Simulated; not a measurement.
# Minibands of CdBr2/SnSe2 superlattices, part 3 of 5

How do the layer thicknesses change the gap of CdBr2/SnSe2? The crystals are CdBr2 1T layers and SnSe2 1T layers, on a common net of side 3.84 Å (-4.0 % and +0.0 % against typed lattice constants near PBE's). Layer spacings come from each crystal relaxed along the normal on that net, and the joins take the mean spacing. The stacks are then relaxed. The first steps treat the bulk crystals alone. r2SCAN has lattice constants of its own, so the true strain differs.

r2SCAN+D3(BJ) DFT, plane waves, PAW files (the session's first sound run).

So far, gap on path (eV): step 3 (band edges, strain -0.04, crystal CdBr2 1T layers) 3.51; step 5 (band edges, strain 0, crystal SnSe2 1T layers) 0.890.

## 7. Band edges of the superlattice, atomic layers of each crystal 3×6

This step: r2SCAN DFT, plane waves, PAW files.

The band edges of this cell are searched, off the mesh as well. The next step's energy window follows from its gap.

input.yaml

```yaml
crystal:
  lattice:
    - [3.84, 0.0, 0.0]
    - [-1.92, 3.3255375505, 0.0]
    - [0.0, 0.0, 18.8928239489]
  atoms:
    - { symbol: Br, position: [0.3333333333, 0.6666666667, 0.0001453053] }
    - { symbol: Cd, position: [0.0, 0.0, 0.0866703462] }
    - { symbol: Br, position: [0.6666666667, 0.3333333333, 0.173195387] }
    - { symbol: Se, position: [0.3333333333, 0.6666666667, 0.3408730697] }
    - { symbol: Sn, position: [0.0, 0.0, 0.4237347101] }
    - { symbol: Se, position: [0.6666666667, 0.3333333333, 0.506672561] }
    - { symbol: Se, position: [0.3333333333, 0.6666666667, 0.6666681313] }
    - { symbol: Sn, position: [0.0, 0.0, 0.7496059822] }
    - { symbol: Se, position: [0.6666666667, 0.3333333333, 0.8324676226] }
kpoints:
  mp_grid: { grid: [8, 8, 2] }
  band_path: { path: [VBM, CBM], npoints: 24 }
scf:
  occupations: { method: fixed }
  max_iter: 120
hamiltonian:
  xc: r2scan
output:
  eigenvalues: true
  write_potential: true
  write_density: true
  volumetric_format: npy
  elf: true
```

Run with:

```sh
> dft run input.yaml --threads 4 --pin off --max-ram 10240MiB --backend cpu --events-out ev --progress --plain --runs-dir out
```

Numbers of over 12 decimals in the logs are rounded to 6 here.

The log of the run:

```text
[...]
Crystal: 9 atoms, lattice volume = 241.263 Å³
Basis set: ecut = 500 eV, 5979 PW (Γ), exchange–correlation on 120×120×576 points (64 copies of the dense FFT grid, shifted against one another)
Bands: 76, of which v1, the nominal top of the filled ones, is band 63 counted from 1 (62 counted from 0)
Symmetry: 12 space group operations
[...]
k-points: 20 of 128
[...]
SCF iter   1: F=—  HF=-47849.278393 eV  |F-HF|=—  |Δ(HF+E_count)|=         —  Δρ=5.83e-3  dr2=1.34e-1  dr2_τ=3.41e-2  ethr=1.77e-3  ⟨swp⟩=4.5  Hψ=4807  notcnv=0  defer=220
[...]
SCF iter   8: F=-47849.317727 eV  HF=-47849.317727 eV  |F-HF|=3.42e-10  |Δ(HF+E_count)|=   1.37e-7  Δρ=2.63e-6  dr2=1.48e-8  dr2_τ=7.86e-10  ethr=7.94e-11  ⟨swp⟩=11.4  Hψ=6501  notcnv=0
SCF 1 converged in 8 iterations: F = -47849.317727 eV  dr2 = 1.48e-8
[...]
SCF converged after 8 iterations
Free energy (F): -47849.317727 eV
[...]
Internal energy: -47849.317727 eV  (E = F + TS)
E sigma→0 (E₀):  -47849.317727 eV
Fermi energy:    6.736090 eV
[...]
--- Band table (eV; the first three rows and the last of 20) ---
  k-point 0: bands = [... 59 lower, 6.5353, 6.5353, 6.6206, 6.6206, 8.4215, 9.2979, 9.9898, 10.3394, ... 9 higher]
  k-point 1: bands = [... 59 lower, 6.5341, 6.5341, 6.6215, 6.6215, 8.6107, 9.1035, 10.0805, 10.3020, ... 9 higher]
  k-point 2: bands = [... 59 lower, 5.9544, 6.5388, 6.6195, 6.7350, 9.2087, 9.4291, 10.2567, 10.9700, ... 9 higher]
  k-point 19: bands = [... 59 lower, 5.5110, 5.7636, 6.1581, 6.3210, 8.6542, 9.0744, 10.4477, 12.1767, ... 9 higher]
```

The job ended after 22 s (4 threads of AMD EPYC 9R45, shared host; peak memory 1.5 GiB; 82 s of CPU time).

Numbers from this step:

```yaml
free_energy: -47849.3177 eV
gap_on_the_k_mesh: 1.069 eV
gap_on_path: 1.064 eV, by band count; negative where bands overlap
edge_places_on_path: 0, 0.6841 1/A along the path
```

Electronic bands along the path, in eV, zero at the Fermi level (highest filled level under fixed occupations); v1 is the highest filled band, c1 the lowest empty one:

```csv
point,v4,v3,v2,v1,c1,c2,c3,c4
VBM,-0.84,-0.25,-0.12,0.01,2.52,2.70,3.58,4.33
halfway,-0.82,-0.38,-0.34,-0.15,1.55,1.86,3.61,4.67
CBM,-0.88,-0.62,-0.49,-0.26,1.07,1.31,3.17,4.47
```

Electrostatic potential energy in the ca plane at fractional y = 0.000, with atoms of Cd and Sn within 0.2 Å of it. With pseudopotentials it is smooth inside the atoms' cores, unlike the true potential.

Ten even steps from '0' (-13 eV) to '9' (13 eV), each cell a mean:
```
85000058999999983388258999999851894379999999
87411478999999986211378999999874112689999999
88877888899999888766788899998887767888999998
78888887789998777888877799997778888877899997
78888887899998778888877899998778888877899998
88755788999999887644688999999886446788999999
86200168999999985143268999999862341489999999
85000048999999973499348999999851995279999999
```
Columns run along c (18.9 Å; values clipped at the 3rd and 97th percentile), rows up along a (3.8 Å). Atoms in or near the plane, at fractional coordinates: Cd at (0.09, 0.00), Sn at (0.42, 0.00), Sn at (0.75, 0.00).

ELF in the ca plane at fractional y = 0.000, with atoms of Cd and Sn within 0.2 Å of it. It is the smooth field of the valence electrons, not physical close to the nuclei.

Ten even steps from '0' (0.00) to '9' (0.80), each cell a mean:
```
01588520000000023200221000000122002321000000
31244213320002344322344310013443223443200023
86211258862026777423578751047875324677620168
98511489983038987412588871168886214789840289
98411389982038887422588861168886224788830279
64111136751015666433466630036664333666510147
11356311100001233212333100001233212332100001
02599620000000023100221000000122001320000000
```
Columns run along c (18.9 Å), rows up along a (3.8 Å). Atoms in or near the plane, at fractional coordinates: Cd at (0.09, 0.00), Sn at (0.42, 0.00), Sn at (0.75, 0.00).

Valence density in the ca plane at fractional y = 0.000, with atoms of Cd and Sn within 0.2 Å of it. It is the smooth field of the valence electrons, not physical close to the nuclei.

Ten steps, logarithmic in the rise over the least value, from '0' (0 e/Å³) to '9' (18 e/Å³), each cell a mean:
```
02699620000000012587410000000014786210000000
11355311000000011344211000000112443110000000
11111111110000111111111100001111111111100001
21100112210001221111122110011221111122100012
21100112210001121111112110001221111121100011
11122111100000111122111100001111222111000001
01477410000000012465311000000013564210000000
02699720000000012698520000000015896310000000
```
Columns run along c (18.9 Å), rows up along a (3.8 Å). Atoms in or near the plane, at fractional coordinates: Cd at (0.09, 0.00), Sn at (0.42, 0.00), Sn at (0.75, 0.00).

The searched edges give 1.06 eV, against 1.07 eV on the mesh.

## 8. Minibands and complex bands along the stacking, atomic layers of each crystal 3×6, gap between the searched band edges 1.06397 eV

This step: r2SCAN DFT, plane waves, PAW files; complex bands by layer matching along the plane's normal.

The whole cell is now the period, so open channels are minibands and Im kz is the decay through the stack.

Changes to input.yaml since step 7:

```diff
@@ -17,3 +17,2 @@
   mp_grid: { grid: [8, 8, 2] }
-  band_path: { path: [VBM, CBM], npoints: 24 }
 scf:
@@ -25,5 +24,6 @@
   eigenvalues: true
-  write_potential: true
-  write_density: true
-  volumetric_format: npy
-  elf: true
+  transmission:
+    leads: [[0, 0]]
+    kpoints: [[0.0, 0.0], [0.0, -0.5]]
+    e_range: [-1.5, 2.56]
+    de: 0.06
```

The log of the run:

```text
[...]
Crystal: 9 atoms, lattice volume = 241.263 Å³
Basis set: ecut = 500 eV, 5979 PW (Γ), exchange–correlation on 120×120×576 points (64 copies of the dense FFT grid, shifted against one another)
Bands: 76, of which v1, the nominal top of the filled ones, is band 63 counted from 1 (62 counted from 0)
Symmetry: 12 space group operations
[...]
k-points: 20 of 128
[...]
SCF iter   1: F=—  HF=-47849.278393 eV  |F-HF|=—  |Δ(HF+E_count)|=         —  Δρ=5.83e-3  dr2=1.34e-1  dr2_τ=3.41e-2  ethr=1.77e-3  ⟨swp⟩=4.5  Hψ=4807  notcnv=0  defer=220
[...]
SCF iter   8: F=-47849.317727 eV  HF=-47849.317727 eV  |F-HF|=3.42e-10  |Δ(HF+E_count)|=   1.37e-7  Δρ=2.63e-6  dr2=1.48e-8  dr2_τ=7.86e-10  ethr=7.94e-11  ⟨swp⟩=11.4  Hψ=6501  notcnv=0
SCF 1 converged in 8 iterations: F = -47849.317727 eV  dr2 = 1.48e-8
[...]
transmission: 28 of 56 steps passed
transmission: 56 of 56 steps passed
SCF converged after 8 iterations
Free energy (F): -47849.317727 eV
[...]
Internal energy: -47849.317727 eV  (E = F + TS)
E sigma→0 (E₀):  -47849.317727 eV
Fermi energy:    6.736090 eV
[...]
--- Band table (eV; the first three rows and the last of 20) ---
  k-point 0: bands = [... 59 lower, 6.5353, 6.5353, 6.6206, 6.6206, 8.4215, 9.2979, 9.9898, 10.3394, ... 9 higher]
  k-point 1: bands = [... 59 lower, 6.5341, 6.5341, 6.6215, 6.6215, 8.6107, 9.1035, 10.0805, 10.3020, ... 9 higher]
  k-point 2: bands = [... 59 lower, 5.9544, 6.5388, 6.6195, 6.7350, 9.2087, 9.4291, 10.2567, 10.9700, ... 9 higher]
  k-point 19: bands = [... 59 lower, 5.5110, 5.7636, 6.1581, 6.3210, 8.6542, 9.0744, 10.4477, 12.1767, ... 9 higher]
--- Transmission ---
  basis      : 127 plane waves across, 28 finite elements along
  points     : 2, as listed
  energies   : 68 from -1.500000 to 2.520000 eV about the Fermi level, 0.060000 eV apart; the leads are filled to 0.534542 eV, and channels, transmission and decay are at 0.540000 eV
  crystal 0  : Br2Cd1Se4Sn2, at the sites [0, 0], period 18.8928 Å: whole cells are its period
    offset         : up to 0.0000 Å between an atom of the period and one for which it stands
    channels       : 0.000000e0 a spin
    conductance    : none, the energies end too early or step too widely for 300 K: set another output.transmission.e_range or a lower de, or, where they end at an eighth of basis.ecutwfc, a higher one
    slowest decay  : 0.1612 /Å at (0.0000, 0.0000)
```

It took 9.6 s on 4 threads; peak memory 1.5 GiB; 33 s of CPU time.

This step gave:

| Item | Value |
| --- | --- |
| decay constant at the filling level, zone centre | 0.1611 Å⁻¹ |
| decay constant at the filling level, slowest listed point | 0.1612 Å⁻¹ |

Lower lead, k parallel (0, 0); values up to 0.9539 1/Å, a degenerate pair printed once or twice; energies at which all values exceed this have no row. Table of Im kz of the slowest decaying states by energy, zero at the highest filled level on the SCF mesh:

```csv
energy (eV),decay 1 (Å⁻¹),decay 2 (Å⁻¹),decay 3 (Å⁻¹)
-1.50,0.810,-,-
-1.32,0.671,-,-
-1.14,0.0587,0.476,-
-0.90,0.0811,0.497,-
-0.72,0.0741,0.395,-
-0.54,0.0269,0.155,-
-0.36,0.330,-,-
-0.18,0.0875,0.213,-
0.00,0.122,0.395,-
0.06,0.130,0.439,-
0.24,0.147,0.521,-
0.42,0.157,0.572,-
0.60,0.162,0.608,-
0.78,0.163,0.634,-
0.96,0.159,0.653,-
1.20,0.144,0.671,-
1.38,0.124,0.681,-
1.56,0.0869,0.687,0.935
1.74,0.691,0.911,-
1.92,0.0427,0.693,0.886
2.16,0.0704,0.692,0.851
2.34,0.0340,0.689,0.823
2.52,0.685,0.793,-
```

Lower lead, k parallel (0, -0.5); values up to 0.9539 1/Å, a degenerate pair printed once or twice; energies at which all values exceed this have no row. Im kz of the slowest decaying states against energy, zero at the highest filled level on the SCF mesh:

```csv
energy (eV),decay 1 (Å⁻¹),decay 2 (Å⁻¹),decay 3 (Å⁻¹),decay 4 (Å⁻¹)
-1.380,0.0905,0.187,-,-
-1.200,0.187,0.266,-,-
-1.020,0.168,0.286,-,-
-0.780,0.116,0.168,0.271,-
-0.600,0.0757,0.209,0.218,-
-0.420,0.159,0.175,0.228,-
-0.180,0.222,0.227,0.240,-
0.000,0.242,0.318,-,-
0.180,0.247,0.368,-,-
0.420,0.238,0.254,0.412,-
0.600,0.222,0.257,0.436,-
0.780,0.195,0.254,0.455,-
1.020,0.105,0.240,0.475,0.952
1.200,0.107,0.214,0.487,0.926
1.380,0.179,0.496,0.900,-
1.620,0.231,0.505,0.866,-
1.800,0.247,0.510,0.840,-
1.980,0.257,0.513,0.815,-
2.220,0.263,0.516,0.780,-
2.400,0.264,0.516,0.753,-
```

At the listed wavevectors the last open channel is at -0.36 eV and the next at +1.08 eV on the grid, wider than the gap, since narrow bands can fall between grid energies. At +0.54 eV, the grid energy nearest the filling level (the middle of the gap on the SCF mesh), the slowest state at the listed wavevectors decays with κ = 0.161 Å⁻¹, its amplitude falling by e over 6.2 Å.

(Continued in part 4 of 5.)

[Logs are printed without paths, hosts, clocks, repeated set-up lines and the standing remarks that a program may print on its own settings, such as how far it seeks lower states.]

[Hosts, paths, dates, database ids (printed as entryN), source tags and the programs' standing remarks are cut or masked in the printed files.]
